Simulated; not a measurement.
# linear Rb chain: one chain at several levels of theory, part 2 of 3

Aim: how far do the period, the moment and the conductance of the linear Rb chain depend on the functional, the datasets and spin-orbit coupling, and at what cost?

DFT PBE, plane waves, PAW; relaxation of a chain's period (the session's first sound run).

So far. Step 2 (Relaxing the period, level PBE, cutoff 420 eV): The cell's length comes to 4.518 Å with no moment.

## 3. The perfect wire, level PBE, k-mesh 1×1×18

This step: DFT PBE, plane waves, PAW; channels and complex bands of a perfect chain.

At the relaxed period the Bloch states of the perfect chain are found at each energy: those that move forward count the open channels, and those that decay describe how a disturbance dies away inside the wire itself. An energy step of 0.035 eV is under the 0.039 eV that the program asks for its thermal average at 300 K.

input.yaml reads:

```yaml
crystal:
  lattice:
    - [12.0, 0.0, 0.0]
    - [0.0, 12.0, 0.0]
    - [0.0, 0.0, 4.5182638955]
  atoms:
    - { symbol: Rb, position: [0.5, 0.5, 0.0] }
kpoints:
  mp_grid: { grid: [1, 1, 18] }
  band_path: { path: ["Γ", Z], npoints: 60 }
scf:
  occupations: { method: fermi_dirac, width: 0.05 }
hamiltonian:
  xc: pbe
output:
  transmission:
    e_range: [-2, 2]
    de: 0.035
    kmesh: [1, 1]
    reduced_basis: true
    leads: [[0, 0]]
  dos: { projected: true, e_range: [-6, 4] }
  write_potential: true
  write_density: true
  volumetric_format: npy
  elf: true
```

The run is started by

```bash
> dft run input.yaml --threads 8 --pin off --max-ram 16384MiB --backend cpu --events-out ev --progress --plain --runs-dir out
```

Numbers of over 12 decimals in the logs are rounded to 6 here.

The program printed:

```text
[...]
Crystal: 1 atoms, lattice volume = 650.630 Å³
Basis set: ecut = 420 eV, 12767 PW (Γ)
Bands: 9, of which v1, the nominal top of the filled ones, is band 5 counted from 1 (4 counted from 0)
Symmetry: 16 space group operations
[...]
k-points: 10 of 18
[...]
SCF iter   1: F=—  HF=-3266.943469 eV  |F-HF|=—  |Δ(HF+E_count)|=         —  Δρ=1.68e-4  dr2=7.96e-4  ethr=1.77e-3  ⟨swp⟩=8.1  Hψ=795  notcnv=0
[...]
SCF iter   6: F=-3266.945302 eV  HF=-3266.945302 eV  |F-HF|=1.12e-9  |Δ(HF+E_count)|=   3.16e-8  Δρ=2.00e-7  dr2=6.22e-10  ethr=1.83e-10  ⟨swp⟩=3.2  Hψ=458  notcnv=0
SCF 1 converged in 6 iterations: F = -3266.945302 eV  dr2 = 6.22e-10
[...]
NSCF: frozen V_eff on 61 k-points
transmission: 6 of 36 steps passed
transmission: 12 of 36 steps passed
[...]
transmission: 36 of 36 steps passed
WARN: The output density's exchange-correlation potential varies sharply where the density is thin. Do not read a vacuum level from v_tot or v_xc, or from such a field of the output density. On a cell that repeats whose density bears no net charge and no dipole along the vacuum's axis use v_es (v_loc + v_h of the components); under efield.dipole_correction with no amplitude use v_es + v_field, which holds any externa [...]
SCF converged after 6 iterations
Free energy (F): -3266.945302 eV
[...]
Internal energy: -3266.939419 eV  (E = F + TS)
E sigma→0 (E₀):  -3266.942361 eV
Entropy (-TS):   -0.005883 eV (-5.883 meV/atom)
Fermi energy:    -1.690069 eV
[...]
--- Band table (eV; the first three rows and the last of 10) ---
[...]
--- Transmission ---
  basis      : 1265 plane waves across, 6 finite elements along
  points     : 1, standing for a mesh of 1 x 1
  filling    : by the input's occupations and mesh, since the crystals that have channels conduct as metals do. If one of these is a semiconductor, that mesh has misplaced its level
  energies   : 115 from -2.000000 to 1.990000 eV about the Fermi level, 0.035000 eV apart; the leads are filled to 0.000000 eV, and channels, transmission and decay are at -0.005000 eV
  crystal 0  : Rb1, at the sites [0, 0], period 4.5183 Å: whole cells are its period
    offset         : up to 0.0000 Å between an atom of the period and one for which it stands
    filled         : 5.3 meV over the level at which it is neutral
    channels       : 1.000000e0 a spin
    conductance    : 5.3806e13 S/m² at 300 K; may be off by some 0.0 % by where its bands' edges are placed, 0.0 % from the distance to neutral
```

It took 31 s on 8 threads of Arm Neoverse V2, shared host; peak memory 1.4 GiB; 3 min of CPU time.

Reading the cycles: dr2 is the Hartree energy of the density residual (eV), the measure of convergence; HF is the Harris–Foulkes estimate of the energy, which meets the free energy F at convergence.

Numbers from this step:

```yaml
energy_at_zero_smearing: -3266.9424 eV
channels_at_the_energy_nearest_the_fermi_level_one_spin: 1
conductance_of_the_lead_as_this_run_defines_it: 1.0000 G₀
band_gap: 0 eV
```

The open channels of the lead, one spin by energy, zero at the Fermi level:

```
energy (eV)  open channels of the lead, one spin
     -0.810                                    0
     -0.600                                    1
     -0.390                                    1
     -0.215                                    1
     -0.005                                    1
      0.205                                    1
      0.415                                    1
      0.590                                    1
      0.800                                    1
      1.010                                    1
      1.185                                    1
      1.395                                    3
      1.605                                    3
      1.815                                    4
```

The slowest values at each energy, most degenerate partners merged, listed up to 1.5 1/Å. Im kz of the slowest decaying states against energy, zero at the Fermi level:

```
energy (eV)  decay 1 (Å⁻¹)  decay 2 (Å⁻¹)  decay 3 (Å⁻¹)  decay 4 (Å⁻¹)
     -2.000          0.477          0.884          0.983           1.00
     -1.790          0.444          0.857          0.967          0.972
     -1.615          0.413          0.833          0.946          0.953
     -1.405          0.371          0.804          0.914          0.936
     -1.195          0.321          0.775          0.881          0.911
     -0.985          0.259          0.745          0.846          0.880
     -0.810          0.190          0.719          0.815          0.853
     -0.600          0.687          0.777          0.820          0.866
     -0.390          0.655          0.736          0.785          0.846
     -0.215          0.626          0.699          0.755          0.822
     -0.005          0.591          0.652          0.717          0.787
      0.205          0.554          0.600          0.677          0.750
      0.415          0.514          0.543          0.634          0.712
      0.590          0.478          0.488          0.596          0.678
      0.800          0.410          0.431          0.547          0.634
      1.010          0.308          0.378          0.493          0.588
      1.185          0.176          0.327          0.443          0.545
      1.395          0.251          0.373          0.490          0.580
      1.605          0.136          0.287          0.426          0.537
      1.815          0.160          0.351          0.490          0.578
```

Electronic bands along the path, in eV, zero at the Fermi level:

```
  point  band 5  band 6  band 7  band 8  band 9
      Γ   -0.61    1.27    1.27    1.69    1.91
halfway   -0.01    1.55    1.55    2.22    2.35
      Z    1.49    1.53    1.96    1.96    3.18
```

The electronic bands as a text plot (rows in eV, shown from -0.6 to 1.9 only):

```
    1.9 |             ****                         ******  **
    1.8 |   **********                       ******          *
    1.6 |***                           ******                 **
    1.5 |                         *****                         *
    1.4 |                 ********                             **
    1.3 |      ***********                                    *
    1.2 |******                                             **
    1.1 |                                                 **
    1.0 |                                               **
    0.9 |                                             **
    0.8 |                                           **
    0.7 |                                          *
    0.6 |                                        **
    0.5 |                                      **
    0.4 |                                   ***
    0.3 |                                 **
    0.2 |                               **
    0.1 |                            ***
    0.0 |                          **
   -0.1 |                       ***
   -0.2 |                    ***
   -0.4 |                ****
   -0.5 |            ****
   -0.6 |************
         Γ                                                      Z
```

Valence density in the ca plane at fractional y = 0.500, with atoms of Rb within 0.2 Å of it. It is the smooth field of the valence electrons, not physical close to the nuclei.

Values in e/Å³, 24 rows by 14 columns, each cell a mean:
```
0.0 0.0 0.0 0.0 0.0 0.0 0.0 0.0 0.0 0.0 0.0 0.0 0.0 0.0
0.0 0.0 0.0 0.0 0.0 0.0 0.0 0.0 0.0 0.0 0.0 0.0 0.0 0.0
0.0 0.0 0.0 0.0 0.0 0.0 0.0 0.0 0.0 0.0 0.0 0.0 0.0 0.0
0.0 0.0 0.0 0.0 0.0 0.0 0.0 0.0 0.0 0.0 0.0 0.0 0.0 0.0
0.0 0.0 0.0 0.0 0.0 0.0 0.0 0.0 0.0 0.0 0.0 0.0 0.0 0.0
0.0 0.0 0.0 0.0 0.0 0.0 0.0 0.0 0.0 0.0 0.0 0.0 0.0 0.0
0.0 0.0 0.0 0.0 0.0 0.0 0.0 0.0 0.0 0.0 0.0 0.0 0.0 0.0
0.0 0.0 0.0 0.0 0.0 0.0 0.0 0.0 0.0 0.0 0.0 0.0 0.0 0.0
0.0 0.0 0.0 0.0 0.0 0.0 0.0 0.0 0.0 0.0 0.0 0.0 0.0 0.0
0.3 0.3 0.1 0.1 0.0 0.0 0.0 0.0 0.0 0.0 0.0 0.1 0.2 0.3
1.7 1.4 0.8 0.2 0.1 0.0 0.0 0.0 0.0 0.0 0.1 0.4 1.0 1.6
1.4 1.9 1.5 0.5 0.1 0.0 0.0 0.0 0.0 0.1 0.2 0.9 1.8 1.8
1.8 1.9 1.3 0.4 0.1 0.0 0.0 0.0 0.0 0.1 0.2 0.7 1.6 1.9
1.1 0.9 0.4 0.2 0.1 0.0 0.0 0.0 0.0 0.0 0.1 0.2 0.6 1.0
0.1 0.1 0.1 0.0 0.0 0.0 0.0 0.0 0.0 0.0 0.0 0.0 0.1 0.1
0.0 0.0 0.0 0.0 0.0 0.0 0.0 0.0 0.0 0.0 0.0 0.0 0.0 0.0
0.0 0.0 0.0 0.0 0.0 0.0 0.0 0.0 0.0 0.0 0.0 0.0 0.0 0.0
0.0 0.0 0.0 0.0 0.0 0.0 0.0 0.0 0.0 0.0 0.0 0.0 0.0 0.0
0.0 0.0 0.0 0.0 0.0 0.0 0.0 0.0 0.0 0.0 0.0 0.0 0.0 0.0
0.0 0.0 0.0 0.0 0.0 0.0 0.0 0.0 0.0 0.0 0.0 0.0 0.0 0.0
0.0 0.0 0.0 0.0 0.0 0.0 0.0 0.0 0.0 0.0 0.0 0.0 0.0 0.0
0.0 0.0 0.0 0.0 0.0 0.0 0.0 0.0 0.0 0.0 0.0 0.0 0.0 0.0
0.0 0.0 0.0 0.0 0.0 0.0 0.0 0.0 0.0 0.0 0.0 0.0 0.0 0.0
0.0 0.0 0.0 0.0 0.0 0.0 0.0 0.0 0.0 0.0 0.0 0.0 0.0 0.0
```
Columns run along c (4.5 Å), rows up along a (12.0 Å). Atoms in or near the plane, at fractional coordinates: Rb at (0.00, 0.50).

Electrostatic potential energy in the ca plane at fractional y = 0.500, with atoms of Rb within 0.2 Å of it. With pseudopotentials it is smooth inside the atoms' cores, unlike the true potential.

Values in eV, 24 rows by 14 columns, each cell a mean:
```
  1   1   1   1   1   1   1   1   1   1   1   1   1   1
  1   1   1   1   1   1   1   1   1   1   1   1   1   1
  1   1   1   1   1   1   1   1   1   1   1   1   1   1
  1   1   1   1   1   1   1   1   1   1   1   1   1   1
  1   1   1   1   1   1   1   1   1   1   1   1   1   1
  0   0   0   0   1   1   1   1   1   1   1   0   0   0
  0   0   0   0   0   0   1   1   1   0   0   0   0   0
 -1  -1   0   0   0   0   0   0   0   0   0   0  -1  -1
 -3  -2  -2  -1  -1   0   0   0   0   0  -1  -1  -2  -3
-10  -8  -5  -3  -2  -1   0   0   0  -1  -2  -4  -6  -9
-40 -35 -19  -8  -3  -2  -1   0  -1  -2  -5 -11 -26 -38
-45 -45 -37 -13  -5  -2  -1  -1  -1  -3  -7 -21 -43 -45
-45 -45 -32 -11  -5  -2  -1  -1  -1  -3  -6 -17 -39 -45
-27 -22 -12  -5  -3  -1   0   0  -1  -2  -4  -8 -15 -25
 -6  -5  -3  -2  -1   0   0   0   0  -1  -1  -3  -4  -5
 -2  -2  -1  -1   0   0   0   0   0   0   0  -1  -1  -2
  0   0   0   0   0   0   0   1   0   0   0   0   0   0
  0   0   0   0   0   1   1   1   1   1   0   0   0   0
  0   0   1   1   1   1   1   1   1   1   1   1   0   0
  1   1   1   1   1   1   1   1   1   1   1   1   1   1
  1   1   1   1   1   1   1   1   1   1   1   1   1   1
  1   1   1   1   1   1   1   1   1   1   1   1   1   1
  1   1   1   1   1   1   1   1   1   1   1   1   1   1
  1   1   1   1   1   1   1   1   1   1   1   1   1   1
```
Columns run along c (4.5 Å; values clipped at the 3rd and 97th percentile), rows up along a (12.0 Å). Atoms in or near the plane, at fractional coordinates: Rb at (0.00, 0.50).

ELF in the ca plane at fractional y = 0.500, with atoms of Rb within 0.2 Å of it. It is the smooth field of the valence electrons, not physical close to the nuclei.

Ten even steps from '_' (0.05) to '@' (0.88), each cell a mean:
```
____________________________
____________________________
............................
----------------------------
++++++******************++++
++++**####%%%%%%%%%%##****++
::::--++##%%@@@@@@%%**==--::
______..--##@@@@%%++::______
..________--##%%**::______..
##**==..__..==**--____::++##
@@@@@@**..__::==..__--%%@@@@
..**@@%%--__..--....++@@%%==
==##@@##--__::--....==@@@@**
@@@@%%==..__--==..__..**%%@@
==--::____..++##==____..::==
________..==%%@@##--________
____..--++%%@@@@@@##==::..__
--==++**##@@@@@@@@%%##++==--
++****######%%%%%%####****++
====++++++++++++++++++++====
::::::::::::::::::::::::::::
............................
____________________________
____________________________
```
Columns run along c (4.5 Å), rows up along a (12.0 Å). Atoms in or near the plane, at fractional coordinates: Rb at (0.00, 0.50).

By hand: the program gives 5.3806 × 10^13 S/m² over the cell's cross-section of 144.00 Å² = 1.440 × 10^-18 m², so one cell conducts 7.748 × 10^-5 S. Divided by G0 = 2e²/h = 7.748 × 10^-5 S this is 1.00 G0, a resistance of 12.9 kΩ.

At the computed energy nearest the Fermi level there are 1 channel a spin, and the thermal average gives 1.000 G₀.

## 4. Relaxing the period

This step: DFT LDA, plane waves, PAW; relaxation of a chain's period.

The relaxation is repeated under another functional. LDA has no gradient terms and tends to overbind, so it marks the short end of the likely bond lengths.

input.yaml reads:

```yaml
crystal:
  lattice:
    - [12.0, 0.0, 0.0]
    - [0.0, 12.0, 0.0]
    - [0.0, 0.0, 4.092]
  atoms:
    - { symbol: Rb, position: [0.5, 0.5, 0.0], spin: 0.5 }
magnetization:
  spin_polarized: true
kpoints:
  mp_grid: { grid: [1, 1, 20] }
scf:
  occupations: { method: fermi_dirac, width: 0.05 }
hamiltonian:
  xc: lda
relax:
  cell: { fix: [a, b, alpha, beta, gamma] }
  max_steps: 60
```

The program printed:

```text
[...]
Crystal: 1 atoms, lattice volume = 589.248 Å³
Basis set: ecut = 420 eV, 11477 PW (Γ)
Bands: 9, of which v1, the nominal top of the filled ones, is band 5 counted from 1 (4 counted from 0)
Symmetry: 16 space group operations
[...]
k-points: 11 of 20
[...]
Starting moments: Σ|m| = 0.5 μB on 1 of 1 site
[...]
-0.011394       0.000000       0.000000
        0.000000      -0.011394       0.000000
        0.000000       0.000000       0.001648
  P = ⅓ Tr σ = -0.0070 GPa (-0.070 kbar)
--- Relaxed structure (4 steps of the walk, 4 accepted, 1 SCFs on fresh bases) ---
[...]
cell:  # Å, volume = 617.7057 Å³
    - [12.0, 0.0, 0.0]
    - [0.0, 12.0, 0.0]
    - [0.0, 0.0, 4.289623]
  atoms:
    - { symbol: Rb, position: [0.5, 0.5, 0.0] }
[key lines of the parts left out:]
SCF converged after 7 iterations
Magnetization: 0.0000 μB (4.5000 up, 4.5000 down)
Free energy (F): -3170.275797 eV
Fermi energy:    -1.803945 eV
```

It took 5.3 s on 8 threads; peak memory 0.75 GiB; 36 s of CPU time.

Relaxation path:

```
step  energy less that of the first step (eV)  largest force component (eV/Å)  pressure (GPa)  volume (Å³)
   1                                   0.0000                          0.0000            0.02       589.25
   2                                  -0.0009                          0.0000            0.02       590.80
   3                                  -0.0078                          0.0000            0.00       614.28
   4                                  -0.0079                          0.0000           -0.01       617.71
  5*                                  -0.0080                          0.0000           -0.01       617.71
```

Relaxation steps marked * repeat the geometry before them on a plane-wave basis chosen anew for their cell, so energy and pressure can jump there.

```
cell as run  before  after  change
      c (Å)   4.092  4.290  +4.8 %
```

Final coordinates:

```cif
data_structure
_symmetry_space_group_name_H-M 'P 1'
_symmetry_Int_Tables_number 1
_cell_length_a 12.0000
_cell_length_b 12.0000
_cell_length_c 4.2896
_cell_angle_alpha 90.000
_cell_angle_beta 90.000
_cell_angle_gamma 90.000
_cell_volume 617.71
loop_
_atom_site_label
_atom_site_type_symbol
_atom_site_fract_x
_atom_site_fract_y
_atom_site_fract_z
_atom_site_occupancy
Rb1 Rb 0.50000 0.50000 0.00000 1
```

The cell's length comes to 4.290 Å, -5.1 % against the first run, with no moment.

The cell grew by 4.8 % in its periodic edges.

## 5. Bands of the perfect wire, level LDA, k-mesh 1×1×19

This step: DFT LDA, plane waves, PAW; channels and complex bands of a perfect chain.

The channels are counted again under LDA, at the period that it gave.

input.yaml reads:

```yaml
crystal:
  lattice:
    - [12.0, 0.0, 0.0]
    - [0.0, 12.0, 0.0]
    - [0.0, 0.0, 4.2896231172]
  atoms:
    - { symbol: Rb, position: [0.5, 0.5, 0.0] }
kpoints:
  mp_grid: { grid: [1, 1, 19] }
  band_path: { path: ["Γ", Z], npoints: 60 }
scf:
  occupations: { method: fermi_dirac, width: 0.05 }
hamiltonian:
  xc: lda
output:
  transmission:
    e_range: [-2, 2]
    de: 0.035
    kmesh: [1, 1]
    reduced_basis: true
    leads: [[0, 0]]
  dos: { projected: true, e_range: [-6, 4] }
```

The program printed:

```text
[...]
Crystal: 1 atoms, lattice volume = 617.706 Å³
Basis set: ecut = 420 eV, 12095 PW (Γ)
Bands: 9, of which v1, the nominal top of the filled ones, is band 5 counted from 1 (4 counted from 0)
Symmetry: 16 space group operations
[...]
k-points: 10 of 19
[...]
Fermi energy:    -1.785988 eV
[...]
--- Band table (eV; the first three rows and the last of 10) ---
[...]
--- Transmission ---
  basis      : 1265 plane waves across, 6 finite elements along
  points     : 1, standing for a mesh of 1 x 1
[...]
crystal 0  : Rb1, at the sites [0, 0], period 4.2896 Å: whole cells are its period
[...]
filled         : 17.9 meV over the level at which it is neutral
    channels       : 1.000000e0 a spin
[...]
[key lines of the parts left out:]
SCF converged after 6 iterations
Free energy (F): -3170.276027 eV
```

Run time: 25 s. Hardware: 8 threads; peak memory 1.2 GiB.

At the computed energy nearest the Fermi level there are 1 channel a spin, and the thermal average gives 1.000 G₀.

## 6. Relaxation of atoms and period

This step: DFT PBEsol, plane waves, PAW; relaxation of a chain's period.

The relaxation is repeated under another functional. PBEsol weakens PBE's gradient terms and usually lands between LDA and PBE.

input.yaml reads:

```yaml
crystal:
  lattice:
    - [12.0, 0.0, 0.0]
    - [0.0, 12.0, 0.0]
    - [0.0, 0.0, 4.092]
  atoms:
    - { symbol: Rb, position: [0.5, 0.5, 0.0], spin: 0.5 }
magnetization:
  spin_polarized: true
kpoints:
  mp_grid: { grid: [1, 1, 20] }
scf:
  occupations: { method: fermi_dirac, width: 0.05 }
hamiltonian:
  xc: pbesol
relax:
  cell: { fix: [a, b, alpha, beta, gamma] }
  max_steps: 60
```

The program printed:

```text
[...]
Crystal: 1 atoms, lattice volume = 589.248 Å³
Basis set: ecut = 420 eV, 11477 PW (Γ), exchange–correlation on 162×162×60 points (8 copies of the dense FFT grid, shifted against one another)
Bands: 9, of which v1, the nominal top of the filled ones, is band 5 counted from 1 (4 counted from 0)
Symmetry: 16 space group operations
[...]
-0.011591       0.000000       0.000000
        0.000000      -0.011591       0.000000
        0.000000       0.000000       0.001351
  P = ⅓ Tr σ = -0.0073 GPa (-0.073 kbar)
--- Relaxed structure (5 steps of the walk, 5 accepted, 1 SCFs on fresh bases) ---
[...]
cell:  # Å, volume = 641.4951 Å³
    - [12.0, 0.0, 0.0]
    - [0.0, 12.0, 0.0]
    - [0.0, 0.0, 4.454827]
  atoms:
    - { symbol: Rb, position: [0.5, 0.5, 0.0] }
[key lines of the parts left out:]
SCF converged after 6 iterations
Magnetization: -0.0000 μB (4.5000 up, 4.5000 down)
Free energy (F): -3216.532221 eV
Fermi energy:    -1.689133 eV
```

The job ended after 7.4 s (8 threads; peak memory 0.83 GiB).

The steps of the relaxation:

```
step  energy less that of the first step (eV)  largest force component (eV/Å)  pressure (GPa)  volume (Å³)
   1                                   0.0000                          0.0000            0.05       589.25
   2                                  -0.0027                          0.0000            0.04       591.98
   3                                  -0.0210                          0.0000            0.01       620.70
   4                                  -0.0243                          0.0000            0.00       637.07
   5                                  -0.0245                          0.0000           -0.01       641.50
  6*                                  -0.0245                          0.0000           -0.01       641.50
```

Relaxation steps marked * repeat the geometry before them on a plane-wave basis chosen anew for their cell, so energy and pressure can jump there.

```
cell as run  before  after  change
      c (Å)   4.092  4.455  +8.9 %
```

Final coordinates:

```xyz
1
Lattice="12.0000 0.0000 0.0000 0.0000 12.0000 0.0000 0.0000 0.0000 4.4548" Properties=species:S:1:pos:R:3
Rb    6.0000    6.0000    0.0000
```

The cell's length comes to 4.455 Å, -1.4 % against the first run, with no moment.

The cell grew by 8.9 % in its periodic edges.

[end of part 2 of 3]

[Logs are printed without paths, hosts, clocks, repeated set-up lines and the standing remarks that a program may print on its own settings, such as how far it seeks lower states.]

[Hosts, paths, dates, database ids (printed as entryN), source tags and the programs' standing remarks are cut or masked in the printed files.]
